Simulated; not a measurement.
# Ge3H2 (hydrogen-terminated (001) film, symmetric dihydride, 6 layers): band gap by G0W0 on PBEsol, part 2 of 2

How far does one-shot GW move the PBEsol gap of Ge3H2 (hydrogen-terminated (001) film, symmetric dihydride, 6 layers)?

PBEsol, then G0W0 on it, plane waves, PAW. Known limits of the many-body steps: not at the basis limit; coarse mesh for a sheet; no spin-orbit coupling.

So far. Step 2 (The PBEsol band structure): The gap is direct, at Γ. Step 3 (G0W0 on the 4×4×1 mesh): The gap on the mesh goes from 1.22 eV to 2.02 eV, a correction of +0.80 eV. Between the two edge states, bare exchange in place of the xc potential would open the gap by 5.28 eV, and correlation takes back 4.50 eV.

**4. What spin-orbit coupling does to the gap**

The many-body steps leave out spin-orbit coupling, so its effect is taken from a two-component run, with twice the bands.

This step: DFT, PBEsol with spin-orbit coupling, plane waves, PAW; PAW set soft_1.

Contents of input.yaml:

```yaml
crystal:
  lattice:
    - [4.000810168, 0.0, 0.0]
    - [0.0, 4.000810168, 0.0]
    - [0.0, 0.0, 40.9]
  atoms:
    - { symbol: Ge, position: [0.0, 0.0, 0.4145041063] }
    - { symbol: Ge, position: [0.5, 0.0, 0.4482977143] }
    - { symbol: Ge, position: [0.5, 0.5, 0.4827847424] }
    - { symbol: Ge, position: [0.0, 0.5, 0.5172152576] }
    - { symbol: Ge, position: [0.0, 0.0, 0.5517022857] }
    - { symbol: Ge, position: [0.5, 0.0, 0.5854958937] }
    - { symbol: H, position: [0.0, 0.6953362577, 0.3916264296] }
    - { symbol: H, position: [1.0, 0.3046637423, 0.3916264296] }
    - { symbol: H, position: [0.5, 0.6953362577, 0.6083735704] }
    - { symbol: H, position: [0.5, 0.3046637423, 0.6083735704] }
  periodic: [true, true, false]
kpoints:
  mp_grid: { grid: [6, 6, 1] }
  band_path:
    path: [[0.0, 0.0, 0.0], [0.5, 0.0, 0.0], [0.5, 0.5, 0.0], [0.0, 0.5, 0.0]]
    npoints: 1
hamiltonian:
  xc: pbesol
  pseudopotentials: { kind: paw_fr, paw: { folder: soft_1 }, xc_functional: pbe }
scf:
  occupations: { method: fermi_dirac, width: 0.02 }
  n_extra_bands: 14
magnetization:
  noncollinear: true
  spin_orbit: true
output:
  eigenvalues: true
```

Started as:

```sh
dft run input.yaml --threads 3 --pin off --max-ram 92160MiB --backend cuda --events-out ev --progress --plain --runs-dir out --devices 1 --max-vram 13GiB
```

Numbers of over 12 decimals in the logs are rounded to 6 here.

The log of the run:

```text
[...]
GPUs: using 1 of 1 available (devices: 1).
[...]
non-collinear run that drives no moment, with spin-orbit: no starting moment large enough to seed its density (crystal.atoms[].spin), no starting occupations that ask for one, no magnetisation constraint and no magnetic field, so the semilocal B_xc is pinned to zero
[...]
GPU FFT provider: cuFFT
GPU libraries: cuBLAS 13.8.2, cuFFT 12.4.0, cuSOLVER 12.3.4
Crystal: 10 atoms, lattice volume = 654.665 Å³
Basis set: ecut = 420 eV, 12809 PW (Γ)
Bands: 102, of which v1, the nominal top of the filled ones, is band 88 counted from 1 (87 counted from 0)
Symmetry: 8 space group operations + 8 with time reversal
[...]
k-points: 16 of 36
Projection manifold: j_resolved (fully-relativistic pseudo-atomic orbitals)
[...]
GPU buffer pool allocated for 209952 grid points (all kernels)
[...]
SCF iter   1: F=—  HF=-25583.930468 eV  |F-HF|=—  |Δ(HF+E_count)|=         —  Δρ=2.63e-2  dr2=3.85e0  dr2_m=0.00e0 (ungated)  ethr=3.10e-3  |M|=0.00e0 ∫|m|=0.00e0 μB  |m|>n=0.0e0 m-floor=0.0e0 τ_xc=0.0e0  β_m=0.30  ⟨swp⟩=9.2  Hψ=4312  notcnv=0
[...]
spin=Noncollinear: Resta preconditioning applied to the charge; magnetization (m_x, m_y, m_z) channels mix plain (no charge-response kernel on spin).
SCF iter   2: F=—  HF=-25583.291964 eV  |F-HF|=—  |Δ(HF+E_count)|=   6.39e-1  Δρ=1.71e-2  dr2=1.66e0  dr2_m=0.00e0 (ungated)  ethr=3.10e-3  |M|=0.00e0 ∫|m|=0.00e0 μB  |m|>n=0.0e0 m-floor=0.0e0 τ_xc=0.0e0  β_m=0.57  ⟨swp⟩=1.9  Hψ=989  notcnv=0  defer=104
[...]
SCF iter   9: F=-25582.855930 eV  HF=-25582.855930 eV  |F-HF|=8.15e-10  |Δ(HF+E_count)|=   2.24e-7  Δρ=1.50e-6  dr2=1.53e-8  dr2_m=0.00e0 (ungated)  ethr=1.14e-10  |M|=0.00e0 ∫|m|=0.00e0 μB  |m|>n=0.0e0 m-floor=0.0e0 τ_xc=0.0e0  ⟨swp⟩=18.2  Hψ=4075  notcnv=0
SCF 1 converged in 9 iterations: F = -25582.855930 eV  dr2 = 1.53e-8
[...]
concurrent solve slots: 2 of 3 are kept, ahead of what memory takes: no pass of the eigensolver takes more rounds on 2
[...]
SCF converged after 9 iterations
Magnetization: |M| = 0.0000 μB,  M = (+0.0000, +0.0000, +0.0000) μB
Absolute magnetization: 0.0000 μB (∫|m|)
  site 0: m = (+0.0000, +0.0000, +0.0000) μB, |m| = 0.0000 μB  (R = 0.63 Å)
  site 1: m = (+0.0000, +0.0000, +0.0000) μB, |m| = 0.0000 μB  (R = 1.00 Å)
  site 2: m = (+0.0000, +0.0000, +0.0000) μB, |m| = 0.0000 μB  (R = 1.01 Å)
  site 3: m = (+0.0000, +0.0000, +0.0000) μB, |m| = 0.0000 μB  (R = 1.01 Å)
  site 4: m = (+0.0000, +0.0000, +0.0000) μB, |m| = 0.0000 μB  (R = 1.00 Å)
  site 5: m = (+0.0000, +0.0000, +0.0000) μB, |m| = 0.0000 μB  (R = 0.63 Å)
  site 6: m = (+0.0000, +0.0000, +0.0000) μB, |m| = 0.0000 μB  (R = 0.63 Å)
  site 7: m = (+0.0000, +0.0000, +0.0000) μB, |m| = 0.0000 μB  (R = 0.63 Å)
  site 8: m = (+0.0000, +0.0000, +0.0000) μB, |m| = 0.0000 μB  (R = 0.63 Å)
  site 9: m = (+0.0000, +0.0000, +0.0000) μB, |m| = 0.0000 μB  (R = 0.63 Å)
Free energy (F): -25582.855930 eV
[...]
Internal energy: -25582.855930 eV  (E = F + TS)
E sigma→0 (E₀):  -25582.855930 eV
Fermi energy:    -4.096950 eV
[...]
--- Band table (eV; the first three rows and the last of 16) ---
  k-point 0: bands = [... 84 lower, -4.8269, -4.8269, -4.6772, -4.6772, -3.5164, -3.5164, -3.2575, -3.2575, ... 10 higher]
  k-point 1: bands = [... 84 lower, -5.2735, -5.2735, -4.7896, -4.7896, -3.0311, -3.0311, -2.8165, -2.8165, ... 10 higher]
  k-point 2: bands = [... 84 lower, -5.6055, -5.6055, -5.0227, -5.0227, -3.0913, -3.0913, -2.9280, -2.9280, ... 10 higher]
  k-point 15: bands = [... 84 lower, -7.2659, -7.2659, -7.2659, -7.2659, -2.8029, -2.8029, -2.8029, -2.8029, ... 10 higher]
  ° read free of the cell's end (the report's vacuum.weakly_bound_levels)
```

Run time: 11 s. Hardware: 1 × NVIDIA H100 80GB HBM3 (shared by 6 runs) with 3 threads of AMD EPYC 7R13 (Zen 3), shared host; peak memory 1.2 GiB; 13 s of CPU time.

This step gave:

| Property | Result |
| --- | --- |
| gap | 1.161 eV |
| valence top at | Γ |
| conduction bottom at | Γ |
| least direct gap | 1.161 eV |
| cell height | 40.9 Å |
| thickness between outer atoms | 8.865 Å |
| ionisation potential (top face) | 4.677 eV |
| electron affinity (top face) | 3.516 eV |

The gap stands −0.07 eV against PBEsol.

With spin-orbit coupling the PBEsol gap goes from 1.229 eV to 1.161 eV, a change of −0.069 eV, read at the same corners and edge points and on the mesh. Added to the G0W0 gap, 2.019 eV, it gives 1.950 eV.

**5. Outcome**

```json
{"PBEsol gap": "1.23 eV, direct", "G0W0 gap on the mesh": "2.02 eV, from k = Γ to k = Γ", "with the spin-orbit change": "1.95 eV", "GW settings": "4×4×1 mesh, 965 empty bands, screening to 75 eV, PAW set soft_1 files", "known limits": "not at the basis limit; coarse mesh for a sheet"}
```

In words: The correction moves the gap on the mesh from 1.22 eV to 2.02 eV (+0.80 eV). The two states that bound the G0W0 gap shift by −0.33 and +0.46 eV on the run's own scale; in a sheet such absolute shifts are far from their band limit. Z is 0.74 and 0.75 at the edges, as usual for well-defined quasiparticles. The GW step took 55 s, about 3.3 times the 17 s of the PBEsol step. Bands and cutoff are finite, so the gap is not at the basis limit. The miss can reach some tenths of an eV and take either sign; the mesh is an error of its own. In a film the band edges may be surface states, so its gap need not approach the bulk's. At these cutoffs the gaps of films stand short of the band limit, often by tenths of an eV, while the trend with thickness is less touched. The mesh in the plane is coarse for a sheet; gap and any exciton binding can still move on denser ones.

[Paths, hosts, dates, memory and timing lines, banners, echoed tables and standing remarks are left out of the program output.]

[Logs are printed without paths, hosts, clocks, repeated set-up lines and the standing remarks that a program may print on its own settings, such as how far it seeks lower states.]

[Runs of the session that timed out or met a known fault of the program may be left out.]

[Cells called generated may have been cut or substituted from an entry of the Crystallography Open Database or the Materials Project.]

[Hosts, paths, dates, database ids (printed as entryN), source tags and the programs' standing remarks are cut or masked in the printed files.]
